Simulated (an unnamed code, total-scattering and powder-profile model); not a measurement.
# What does this PDF say?

The sample is crystalline KSnRhS4. Simulated PDF in the usual small-box form: Gaussian pair peaks weighted by bi bj/⟨b⟩² (atomic numbers for X-rays), the baseline −4πρ₀r, resolution damping and a Fourier cut at Qmax. Settings: neutron weights, Uiso Sn 0.0041, Rh 0.0035, K 0.0054, S 0.0048 Å², Qmax 30 Å⁻¹, Qdamp 0.01 Å⁻¹, Qbroad 0.017 Å⁻¹, δ₂ 2.5 Å², r up to 10.0 Å.

```text
 0.90  -0.41   1.00  -0.55   1.10  -0.50   1.20  -0.65
 1.30  -0.60   1.40  -0.76   1.50  -0.69   1.60  -0.86
 1.70  -0.79   1.80  -0.96   1.90  -0.89   2.00  -1.07
 2.10  -0.97   2.20  -1.16   2.30   0.24   2.40   3.26
 2.50   3.02   2.60   2.62   2.70   0.26   2.80  -1.40
 2.90  -1.36   3.00  -1.36   3.10  -0.73   3.20  -0.07
 3.30   0.28   3.40   0.35   3.50  -0.03   3.60   2.66
 3.70   4.88   3.80   1.44   3.90  -0.72   4.00  -1.44
 4.10  -1.40   4.20  -0.90   4.30  -0.13   4.40   0.90
 4.50   0.91   4.60  -0.56   4.70  -1.62   4.80  -1.46
 4.90  -1.41   5.00  -1.42   5.10  -1.18   5.20  -0.90
 5.30  -0.86   5.40  -1.04   5.50  -0.79   5.60   0.20
 5.70   0.59   5.80   1.51   5.90   0.97   6.00  -0.35
 6.10  -0.07   6.20   0.88   6.30   2.20   6.40   2.43
 6.50   1.09   6.60  -0.32   6.70  -1.75   6.80  -2.20
 6.90  -2.47   7.00  -3.19   7.10  -3.21   7.20  -1.85
 7.30   0.72   7.40   1.50   7.50   1.32   7.60   0.63
 7.70   1.33   7.80   2.99   7.90   1.33   8.00  -0.70
 8.10  -0.72   8.20  -0.53   8.30   0.51   8.40   1.20
 8.50   1.13   8.60   1.73   8.70   0.45   8.80  -1.79
 8.90  -2.37   9.00  -2.44   9.10  -2.21   9.20  -1.15
 9.30   1.77   9.40   4.65   9.50   3.72   9.60   2.79
 9.70   2.64   9.80   1.75   9.90  -0.07  10.00  -2.50
```
(pairs of r in Å and G in Å⁻²)

**Question.** Assign the peaks at low r and give the coordination.

| maximum (Å) | G (Å⁻²) | heaviest pairs near it |
| --- | --- | --- |
| 2.43 | 3.4 | Rh–S 2.397 to 2.415 Å, 6 per Rh on average |
| 3.37 | 0.4 | S–S 3.387 to 3.448 Å, 4 per S on average; K–S 3.239 to 3.380 Å, 3 per K on average |
| 3.68 | 5.0 | Sn–Rh 3.660 Å, 4 per Sn on average; Sn–Sn 3.711 Å, 2 per Sn on average; Rh–Rh 3.711 Å, 2 per Rh on average |

Weights bi bj/⟨b⟩² an atom pair: Sn–Sn 2.57, Sn–Rh 2.43, Sn–K 1.52, Sn–S 1.18, Rh–Rh 2.30, Rh–K 1.43, Rh–S 1.11, K–K 0.89, K–S 0.69, S–S 0.54.

Further pairs under 3.3 Å, not among the heaviest above: Sn–S 2.565 Å, 2 per Sn; Sn–S 2.604 Å, 4 per Sn; S–S 3.091 Å, 0.5 per S; K–S 3.191 Å, 1 per K; K–S 3.222 Å, 2 per K.

Some elements scatter nearly alike (Sn and Rh), so their split among the neighbours comes from the model, not from G(r).

Below the shortest distance G follows −4πρ₀r with ρ₀ = 0.0399 Å⁻³, a slope of -0.501 Å⁻³. The cut at Qmax adds ripples of period 2π/Qmax = 0.21 Å.

The structure:

Space group Pm (no. 6), a = 6.3092 Å, b = 3.7107 Å, c = 7.7661 Å, β = 105.12°.

```csv
site,atom,x,y,z
1a,Sn,0.0087,0,0.0059
1b,Rh,0.5081,1/2,0.0020
1b,K,0.6457,1/2,0.5090
1b,S,0.1344,1/2,0.8189
1a,S,0.6003,0,0.8366
1b,S,0.8763,1/2,0.1888
1a,S,0.4176,0,0.1693
```

A made-up structure: cell and coordinates come from a PBE relaxation of a made-up starting structure.

The run (unnamed code, cell relaxation, PBE, KSnRhS4, 7 atoms, k-mesh 5×7×4, cutoff 420 eV) took 38 s on 4 threads of AMD EPYC 7B13 (Zen 3), shared host.

[Logs are printed without paths, hosts, clocks, repeated set-up lines and the standing remarks that a program may print on its own settings, such as how far it seeks lower states.]

[A formula made up here can match a known compound.]
